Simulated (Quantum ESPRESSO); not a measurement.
# Complex bands of AlP (zinc blende type) under compression and tension, part 3 of 4

How does squeezing or stretching AlP (zinc blende type) change its quality as a tunnel barrier?

Quantum ESPRESSO 7.5; plane-wave DFT, PBE, GBRV ultrasoft pseudopotentials.

So far: Set-up; Ground state, a = 5.179 Å; Complex band structure, a = 5.179 Å; Self-consistent run, a = 5.262 Å.

The structure was built from a prototype and need not be the compound's stable phase.

## (5) Complex band structure, a = 5.262 Å

Level of this step: complex band structure by pwcond; plane-wave DFT, PBE, GBRV ultrasoft pseudopotentials (Quantum ESPRESSO).

a1.cbs.in reads:

```
&inputcond
  outdir = './out'
  prefixl = 'a1.scf'
  band_file = 'a1.cbs'
  ikind = 0
  ewind = 4.0
  epsproj = 1e-05
  nz1 = 7
  energy0 = 4.0
  denergy = -0.1
/
3
  0.00000000 0.00000000 1.00000000
  0.50000000 0.00000000 1.00000000
  0.50000000 0.50000000 1.00000000
51
```

Launch:

```sh
OMP_NUM_THREADS=1 mpirun -n 4 pwcond.x -in a1.cbs.in > a1.cbs.out
```

What it wrote:

```text
[banner, memory and clock lines left out]
Program PWCOND v.7.5 starts
[citation notice left out]

[...]
./out/a1.scf.save/

     IMPORTANT: XC functional enforced from input :
     Exchange-correlation= PBE
                           (   1   4   3   4   0   0   0)
     Any further DFT definition will be discarded
     Please, verify this is what you really want

     Reading collected, re-writing distributed wavefunctions

===== INPUT FILE containing the left lead =====

     GEOMETRY:

     lattice parameter (alat)  =       7.0313  a.u.
[...]
Left moving states:
   k1(2pi/a)   k2(2pi/a)   E-Ef (eV)
   0.2793663  -0.0000000   3.9000000
  -0.4657761   0.0000000   3.9000000
[... further energies and points left out ...]
---  E-Ef =   -0.9000000  k =    0.5000000   0.5000000
---  ie =         50  ik =          3
 Nchannels of the left tip =            0
 Right moving states:
   k1(2pi/a)   k2(2pi/a)   E-Ef (eV)
 Left moving states:
   k1(2pi/a)   k2(2pi/a)   E-Ef (eV)

---  E-Ef =   -1.0000000  k =    0.5000000   0.5000000
---  ie =         51  ik =          3
 Nchannels of the left tip =            0
 Right moving states:
   k1(2pi/a)   k2(2pi/a)   E-Ef (eV)
 Left moving states:
   k1(2pi/a)   k2(2pi/a)   E-Ef (eV)

[...]
```

Wall time 1.9 min (4 MPI ranks of Intel Xeon at 2.70GHz, shared host); peak memory 0.28 GiB; 7.7 min of CPU time.

Read from the output:

```
peak of the smallest κ at the zone centre : 0.214 Å⁻¹
energy of the peak at the zone centre     : 1 eV
peak of the smallest κ at (1/2, 0)        : 0.251 Å⁻¹
```

## (6) Ground state, a = 5.345 Å

a2.scf.in reads:

```
&control
  prefix = 'a2.scf'
  outdir = './out'
  pseudo_dir = './pseudo'
  calculation = 'scf'
  tprnfor = .true.
/
&system
  ibrav = 0
  nat = 4
  ntyp = 2
  ecutwfc = 40
  ecutrho = 200
  occupations = 'fixed'
  nbnd = 12
/
&electrons
  conv_thr = 1e-09
  mixing_beta = 0.6
  electron_maxstep = 120
/
ATOMIC_SPECIES
  Al  26.9815  al_pbe_v1.uspp.F.UPF
  P   30.9738  p_pbe_v1.5.uspp.F.UPF
CELL_PARAMETERS angstrom
  3.77948574544210 0.00000000000000 0.00000000000000
  0.00000000000000 3.77948574544210 0.00000000000000
  0.00000000000000 0.00000000000000 5.34500000000000
ATOMIC_POSITIONS crystal
  Al  0.000000000000 0.000000000000 0.000000000000
  P   0.500000000000 0.000000000000 0.250000000000
  Al  0.500000000000 0.500000000000 0.500000000000
  P   0.000000000000 0.500000000000 0.750000000000
K_POINTS automatic
  6 6 6 0 0 0
```

Launch:

```sh
OMP_NUM_THREADS=1 mpirun -n 4 pw.x -nk 4 -in a2.scf.in > a2.scf.out
```

What it wrote:

```text
[banner, memory and clock lines left out]
Program PWSCF v.7.5 starts
[...]
Message from routine setup:
[...]
number of electrons       =        16.00
     number of Kohn-Sham states=           12
     kinetic-energy cutoff     =      40.0000  Ry
     charge density cutoff     =     200.0000  Ry
[...]
number of k points=    40
[...]
Dense  grid:    24617 G-vectors     FFT dimensions: (  36,  36,  45)
[...]
Starting wfcs are   16 randomized atomic wfcs
[...]
estimated scf accuracy    <       0.18815667 Ry
[...]
estimated scf accuracy    <       0.01376570 Ry
[...]
estimated scf accuracy    <       0.00165928 Ry
[...]
estimated scf accuracy    <       0.00008094 Ry
[...]
estimated scf accuracy    <       0.00000932 Ry
[...]
estimated scf accuracy    <       0.00000037 Ry
[...]
estimated scf accuracy    <          5.4E-09 Ry
[...]
estimated scf accuracy    <          1.8E-09 Ry
[...]
highest occupied, lowest unoccupied level (ev):     5.6458    7.0939
!    total energy              =     -44.62197592 Ry
     estimated scf accuracy    <          6.2E-11 Ry
[...]
one-electron contribution =       8.11155146 Ry
     hartree contribution      =       3.53860367 Ry
     xc contribution           =     -20.64184440 Ry
     ewald contribution        =     -35.63028665 Ry
     convergence has been achieved in   9 iterations
[...]
Total force =     0.000009     Total SCF correction =     0.000003
[...]
```

Wall time 9.7 s (4 MPI ranks); peak memory 0.33 GiB.

Read from the output:

| Item | Value |
| --- | --- |
| free energy | -607.1129 eV |
| valence top, on the run's zero | 5.646 eV |
| conduction bottom, on the run's zero | 7.094 eV |
| gap by band count | 1.448 eV |

The run needed 9 iterations to bring the estimated error under 1e-09 Ry.

## (7) Complex band structure, a = 5.345 Å

a2.cbs.in, as its differences from the input of step 5:

```diff
@@ -2,4 +2,4 @@
   outdir = './out'
-  prefixl = 'a1.scf'
-  band_file = 'a1.cbs'
+  prefixl = 'a2.scf'
+  band_file = 'a2.cbs'
   ikind = 0
```

Launch:

```sh
OMP_NUM_THREADS=1 mpirun -n 4 pwcond.x -in a2.cbs.in > a2.cbs.out
```

What it wrote:

```text
[banner, memory and clock lines left out]
Program PWCOND v.7.5 starts
[citation notice left out]

[...]
./out/a2.scf.save/

     IMPORTANT: XC functional enforced from input :
     Exchange-correlation= PBE
                           (   1   4   3   4   0   0   0)
     Any further DFT definition will be discarded
     Please, verify this is what you really want

     Reading collected, re-writing distributed wavefunctions

===== INPUT FILE containing the left lead =====

     GEOMETRY:

     lattice parameter (alat)  =       7.1422  a.u.
[...]
-0.0560817   0.0000000   3.9000000
   0.2707141  -0.0000000   3.9000000
  -0.4648879   0.0000000   3.9000000
[... further energies and points left out ...]
---  E-Ef =   -0.9000000  k =    0.5000000   0.5000000
---  ie =         50  ik =          3
 Nchannels of the left tip =            0
 Right moving states:
   k1(2pi/a)   k2(2pi/a)   E-Ef (eV)
 Left moving states:
   k1(2pi/a)   k2(2pi/a)   E-Ef (eV)

---  E-Ef =   -1.0000000  k =    0.5000000   0.5000000
---  ie =         51  ik =          3
 Nchannels of the left tip =            0
 Right moving states:
   k1(2pi/a)   k2(2pi/a)   E-Ef (eV)
 Left moving states:
   k1(2pi/a)   k2(2pi/a)   E-Ef (eV)

[...]
```

It took 2 min on 4 MPI ranks; peak memory 0.29 GiB.

This step gave:

| Property | Result |
| --- | --- |
| energy of the peak at the zone centre | 1.2 eV |
| peak of the smallest κ at (1/2, 0) | 0.244 Å⁻¹ |

## (8) Self-consistent run, a = 5.427 Å

a3.scf.in, as its differences from the input of step 6:

```diff
@@ -1,3 +1,3 @@
 &control
-  prefix = 'a2.scf'
+  prefix = 'a3.scf'
   outdir = './out'
@@ -25,5 +25,5 @@
 CELL_PARAMETERS angstrom
-  3.77948574544210 0.00000000000000 0.00000000000000
-  0.00000000000000 3.77948574544210 0.00000000000000
-  0.00000000000000 0.00000000000000 5.34500000000000
+  3.83746850149939 0.00000000000000 0.00000000000000
+  0.00000000000000 3.83746850149939 0.00000000000000
+  0.00000000000000 0.00000000000000 5.42700000000000
 ATOMIC_POSITIONS crystal
```

Launch:

```sh
OMP_NUM_THREADS=1 mpirun -n 4 pw.x -nk 4 -in a3.scf.in > a3.scf.out
```

What it wrote:

```text
[banner, memory and clock lines left out]
Program PWSCF v.7.5 starts
[...]
Message from routine setup:
[...]
number of electrons       =        16.00
     number of Kohn-Sham states=           12
     kinetic-energy cutoff     =      40.0000  Ry
     charge density cutoff     =     200.0000  Ry
[...]
number of k points=    40
[...]
Dense  grid:    25787 G-vectors     FFT dimensions: (  36,  36,  48)
[...]
Starting wfcs are   16 randomized atomic wfcs
[...]
estimated scf accuracy    <       0.18474749 Ry
[...]
estimated scf accuracy    <       0.01489433 Ry
[...]
estimated scf accuracy    <       0.00179669 Ry
[...]
estimated scf accuracy    <       0.00010994 Ry
[...]
estimated scf accuracy    <       0.00001106 Ry
[...]
estimated scf accuracy    <       0.00000021 Ry
[...]
estimated scf accuracy    <          5.7E-09 Ry
[...]
estimated scf accuracy    <          1.2E-09 Ry
[...]
highest occupied, lowest unoccupied level (ev):     5.1911    6.7362
!    total energy              =     -44.63224391 Ry
     estimated scf accuracy    <          1.3E-10 Ry
[...]
one-electron contribution =       7.33707516 Ry
     hartree contribution      =       3.66175141 Ry
     xc contribution           =     -20.53914452 Ry
     ewald contribution        =     -35.09192595 Ry
     convergence has been achieved in   9 iterations
[...]
Total force =     0.000001     Total SCF correction =     0.000002
[...]
```

It took 6.8 s on 4 MPI ranks; peak memory 0.34 GiB.

This step gave:

- free energy: -607.2526 eV
- valence top, on the run's zero: 5.191 eV
- conduction bottom, on the run's zero: 6.736 eV
- gap by band count: 1.545 eV

## (9) Complex band structure, a = 5.427 Å

a3.cbs.in, as its differences from the input of step 7:

```diff
@@ -2,4 +2,4 @@
   outdir = './out'
-  prefixl = 'a2.scf'
-  band_file = 'a2.cbs'
+  prefixl = 'a3.scf'
+  band_file = 'a3.cbs'
   ikind = 0
```

Launch:

```sh
OMP_NUM_THREADS=1 mpirun -n 4 pwcond.x -in a3.cbs.in > a3.cbs.out
```

What it wrote:

```text
[banner, memory and clock lines left out]
Program PWCOND v.7.5 starts
[citation notice left out]

[...]
./out/a3.scf.save/

     IMPORTANT: XC functional enforced from input :
     Exchange-correlation= PBE
                           (   1   4   3   4   0   0   0)
     Any further DFT definition will be discarded
     Please, verify this is what you really want

     Reading collected, re-writing distributed wavefunctions

===== INPUT FILE containing the left lead =====

     GEOMETRY:

     lattice parameter (alat)  =       7.2518  a.u.
[...]
-0.1450242   0.0000000   3.9000000
   0.2608936  -0.0000000   3.9000000
  -0.4672017  -0.0000000   3.9000000
[... further energies and points left out ...]
---  E-Ef =   -0.9000000  k =    0.5000000   0.5000000
---  ie =         50  ik =          3
 Nchannels of the left tip =            0
 Right moving states:
   k1(2pi/a)   k2(2pi/a)   E-Ef (eV)
 Left moving states:
   k1(2pi/a)   k2(2pi/a)   E-Ef (eV)

---  E-Ef =   -1.0000000  k =    0.5000000   0.5000000
---  ie =         51  ik =          3
 Nchannels of the left tip =            0
 Right moving states:
   k1(2pi/a)   k2(2pi/a)   E-Ef (eV)
 Left moving states:
   k1(2pi/a)   k2(2pi/a)   E-Ef (eV)

[...]
```

It took 2.3 min on 4 MPI ranks; peak memory 0.29 GiB; 9 min of CPU time.

Read from the output:

```
peak of the smallest κ at the zone centre : 0.205 Å⁻¹
energy of the peak at the zone centre     : 1.3 eV
peak of the smallest κ at (1/2, 0)        : 0.237 Å⁻¹
```

## (10) SCF with pw.x, a = 5.51 Å

a4.scf.in, as its differences from the input of step 8:

```diff
@@ -1,3 +1,3 @@
 &control
-  prefix = 'a3.scf'
+  prefix = 'a4.scf'
   outdir = './out'
@@ -25,5 +25,5 @@
 CELL_PARAMETERS angstrom
-  3.83746850149939 0.00000000000000 0.00000000000000
-  0.00000000000000 3.83746850149939 0.00000000000000
-  0.00000000000000 0.00000000000000 5.42700000000000
+  3.89615836433788 0.00000000000000 0.00000000000000
+  0.00000000000000 3.89615836433788 0.00000000000000
+  0.00000000000000 0.00000000000000 5.51000000000000
 ATOMIC_POSITIONS crystal
```

Launch:

```sh
OMP_NUM_THREADS=1 mpirun -n 4 pw.x -nk 4 -in a4.scf.in > a4.scf.out
```

What it wrote:

```text
[banner, memory and clock lines left out]
Program PWSCF v.7.5 starts
[...]
Message from routine setup:
[...]
number of electrons       =        16.00
     number of Kohn-Sham states=           12
     kinetic-energy cutoff     =      40.0000  Ry
     charge density cutoff     =     200.0000  Ry
[...]
number of k points=    40
[...]
Dense  grid:    27083 G-vectors     FFT dimensions: (  36,  36,  48)
[...]
Starting wfcs are   16 randomized atomic wfcs
[...]
estimated scf accuracy    <       0.18215539 Ry
[...]
estimated scf accuracy    <       0.01632466 Ry
[...]
estimated scf accuracy    <       0.00194959 Ry
[...]
estimated scf accuracy    <       0.00014591 Ry
[...]
estimated scf accuracy    <       0.00001268 Ry
[...]
estimated scf accuracy    <       0.00000008 Ry
[...]
estimated scf accuracy    <       0.00000021 Ry
[...]
estimated scf accuracy    <       0.00000010 Ry
[...]
highest occupied, lowest unoccupied level (ev):     4.7568    6.3908
!    total energy              =     -44.63528985 Ry
     estimated scf accuracy    <          2.0E-10 Ry
[...]
one-electron contribution =       6.58231915 Ry
     hartree contribution      =       3.78575632 Ry
     xc contribution           =     -20.44004732 Ry
     ewald contribution        =     -34.56331799 Ry
     convergence has been achieved in   9 iterations
[...]
Total force =     0.000001     Total SCF correction =     0.000003
[...]
```

The job ended after 7.1 s (4 MPI ranks; peak memory 0.35 GiB).

Read from the output:

* free energy: -607.2941 eV
* valence top, on the run's zero: 4.757 eV
* conduction bottom, on the run's zero: 6.391 eV
* gap by band count: 1.634 eV

## (11) Complex bands with pwcond.x, a = 5.51 Å

a4.cbs.in, as its differences from the input of step 9:

```diff
@@ -2,4 +2,4 @@
   outdir = './out'
-  prefixl = 'a3.scf'
-  band_file = 'a3.cbs'
+  prefixl = 'a4.scf'
+  band_file = 'a4.cbs'
   ikind = 0
```

Launch:

```sh
OMP_NUM_THREADS=1 mpirun -n 4 pwcond.x -in a4.cbs.in > a4.cbs.out
```

What it wrote:

```text
[banner, memory and clock lines left out]
Program PWCOND v.7.5 starts
[citation notice left out]

[...]
./out/a4.scf.save/

     IMPORTANT: XC functional enforced from input :
     Exchange-correlation= PBE
                           (   1   4   3   4   0   0   0)
     Any further DFT definition will be discarded
     Please, verify this is what you really want

     Reading collected, re-writing distributed wavefunctions

===== INPUT FILE containing the left lead =====

     GEOMETRY:

     lattice parameter (alat)  =       7.3627  a.u.
[...]
-0.2081146   0.0000000   3.9000000
   0.2485562  -0.0000000   3.9000000
  -0.4737546  -0.0000000   3.9000000
[... further energies and points left out ...]
---  E-Ef =   -0.9000000  k =    0.5000000   0.5000000
---  ie =         50  ik =          3
 Nchannels of the left tip =            0
 Right moving states:
   k1(2pi/a)   k2(2pi/a)   E-Ef (eV)
 Left moving states:
   k1(2pi/a)   k2(2pi/a)   E-Ef (eV)

---  E-Ef =   -1.0000000  k =    0.5000000   0.5000000
---  ie =         51  ik =          3
 Nchannels of the left tip =            0
 Right moving states:
   k1(2pi/a)   k2(2pi/a)   E-Ef (eV)
 Left moving states:
   k1(2pi/a)   k2(2pi/a)   E-Ef (eV)

[...]
```

Run time: 2.2 min. Hardware: 4 MPI ranks; peak memory 0.3 GiB.

Read from the output:

| Quantity | Value |
| --- | --- |
| peak of the smallest κ at the zone centre | 0.19 Å⁻¹ |
| energy of the peak at the zone centre | 1.4 eV |
| peak of the smallest κ at (1/2, 0) | 0.23 Å⁻¹ |

K across = (0, 0) in the cell's reciprocal vectors; values within 0.0025 1/Å of each other count once, columns are sorted by size at each energy, a dash where no further value was kept. Im kz of the slowest decaying states against energy, zero at the highest filled level of the SCF mesh:

```csv
energy (eV),decay 1 (Å⁻¹),decay 2 (Å⁻¹),decay 3 (Å⁻¹)
-1.00,0.685,0.953,1.65
-0.80,0.66,0.924,1.63
-0.50,0.62,0.878,1.60
-0.30,0.592,0.846,1.59
0.00,0.008,0.548,0.796
0.20,0.097,0.164,0.516
0.40,0.131,0.223,0.482
0.70,0.162,0.277,0.424
0.90,0.175,0.302,0.38
1.10,0.184,0.32,0.328
1.40,0.19,0.221,0.339
1.60,0.086,0.19,0.347
1.90,0.184,0.352,0.356
2.10,0.175,0.283,0.352
2.30,0.163,0.19,0.35
2.60,0.133,0.341,1.31
2.80,0.102,0.332,1.29
3.00,0.044,0.321,1.27
3.30,0.298,1.24,1.35
3.50,0.278,1.21,1.33
3.80,0.24,1.18,1.3
4.00,0.009,0.207,1.15
```

## (12) SCF with pw.x, a = 5.593 Å

a5.scf.in, as its differences from the input of step 10:

```diff
@@ -1,3 +1,3 @@
 &control
-  prefix = 'a4.scf'
+  prefix = 'a5.scf'
   outdir = './out'
@@ -25,5 +25,5 @@
 CELL_PARAMETERS angstrom
-  3.89615836433788 0.00000000000000 0.00000000000000
-  0.00000000000000 3.89615836433788 0.00000000000000
-  0.00000000000000 0.00000000000000 5.51000000000000
+  3.95484822717636 0.00000000000000 0.00000000000000
+  0.00000000000000 3.95484822717636 0.00000000000000
+  0.00000000000000 0.00000000000000 5.59300000000000
 ATOMIC_POSITIONS crystal
```

Launch:

```sh
OMP_NUM_THREADS=1 mpirun -n 4 pw.x -nk 4 -in a5.scf.in > a5.scf.out
```

What it wrote:

```text
[banner, memory and clock lines left out]
Program PWSCF v.7.5 starts
[...]
Message from routine setup:
[...]
number of electrons       =        16.00
     number of Kohn-Sham states=           12
     kinetic-energy cutoff     =      40.0000  Ry
     charge density cutoff     =     200.0000  Ry
[...]
number of k points=    40
[...]
Dense  grid:    28195 G-vectors     FFT dimensions: (  36,  36,  48)
[...]
Starting wfcs are   16 randomized atomic wfcs
[...]
estimated scf accuracy    <       0.18013660 Ry
[...]
estimated scf accuracy    <       0.01791051 Ry
[...]
estimated scf accuracy    <       0.00211181 Ry
[...]
estimated scf accuracy    <       0.00019313 Ry
[...]
estimated scf accuracy    <       0.00001427 Ry
[...]
estimated scf accuracy    <       0.00000010 Ry
[...]
estimated scf accuracy    <       0.00000011 Ry
[...]
estimated scf accuracy    <       0.00000005 Ry
[...]
estimated scf accuracy    <          2.2E-09 Ry
[...]
highest occupied, lowest unoccupied level (ev):     4.3468    6.0610
!    total energy              =     -44.63191422 Ry
     estimated scf accuracy    <          3.4E-10 Ry
[...]
one-electron contribution =       5.85492516 Ry
     hartree contribution      =       3.90920157 Ry
     xc contribution           =     -20.34564186 Ry
     ewald contribution        =     -34.05039910 Ry
     convergence has been achieved in  10 iterations
[...]
Total force =     0.000000     Total SCF correction =     0.000009
[...]
```

It took 8.7 s on 4 MPI ranks; peak memory 0.35 GiB.

This step gave:

```
free energy                          : -607.2481 eV
valence top, on the run's zero       : 4.347 eV
conduction bottom, on the run's zero : 6.061 eV
gap by band count                    : 1.714 eV
```

## (13) Complex band structure, a = 5.593 Å

a5.cbs.in, as its differences from the input of step 11:

```diff
@@ -2,4 +2,4 @@
   outdir = './out'
-  prefixl = 'a4.scf'
-  band_file = 'a4.cbs'
+  prefixl = 'a5.scf'
+  band_file = 'a5.cbs'
   ikind = 0
```

Launch:

```sh
OMP_NUM_THREADS=1 mpirun -n 4 pwcond.x -in a5.cbs.in > a5.cbs.out
```

What it wrote:

```text
[banner, memory and clock lines left out]
Program PWCOND v.7.5 starts
[citation notice left out]

[...]
./out/a5.scf.save/

     IMPORTANT: XC functional enforced from input :
     Exchange-correlation= PBE
                           (   1   4   3   4   0   0   0)
     Any further DFT definition will be discarded
     Please, verify this is what you really want

     Reading collected, re-writing distributed wavefunctions

===== INPUT FILE containing the left lead =====

     GEOMETRY:

     lattice parameter (alat)  =       7.4736  a.u.
[...]
0.2487539  -0.0000000   3.9000000
  -0.2537211   0.0000000   3.9000000
  -0.4866810  -0.0000000   3.9000000
[... further energies and points left out ...]
---  E-Ef =   -0.9000000  k =    0.5000000   0.5000000
---  ie =         50  ik =          3
 Nchannels of the left tip =            0
 Right moving states:
   k1(2pi/a)   k2(2pi/a)   E-Ef (eV)
 Left moving states:
   k1(2pi/a)   k2(2pi/a)   E-Ef (eV)

---  E-Ef =   -1.0000000  k =    0.5000000   0.5000000
---  ie =         51  ik =          3
 Nchannels of the left tip =            0
 Right moving states:
   k1(2pi/a)   k2(2pi/a)   E-Ef (eV)
 Left moving states:
   k1(2pi/a)   k2(2pi/a)   E-Ef (eV)

[...]
```

The job ended after 2.4 min (4 MPI ranks; peak memory 0.3 GiB; 9.6 min of CPU time).

This step gave:

* peak of the smallest κ at the zone centre: 0.171 Å⁻¹
* energy of the peak at the zone centre: 1.2 eV
* peak of the smallest κ at (1/2, 0): 0.223 Å⁻¹

(Continued in part 4 of 4.)

[Logs are printed without paths, hosts, clocks, repeated set-up lines and the standing remarks that a program may print on its own settings, such as how far it seeks lower states.]

[Hosts, paths, dates, database ids (printed as entryN), source tags and the programs' standing remarks are cut or masked in the printed files.]

[Maps of the electrostatic potential energy from the unnamed code leave out the sawtooth potential of an applied field or a dipole correction, so their vacuum need not be flat; planar profiles and work functions include it.]
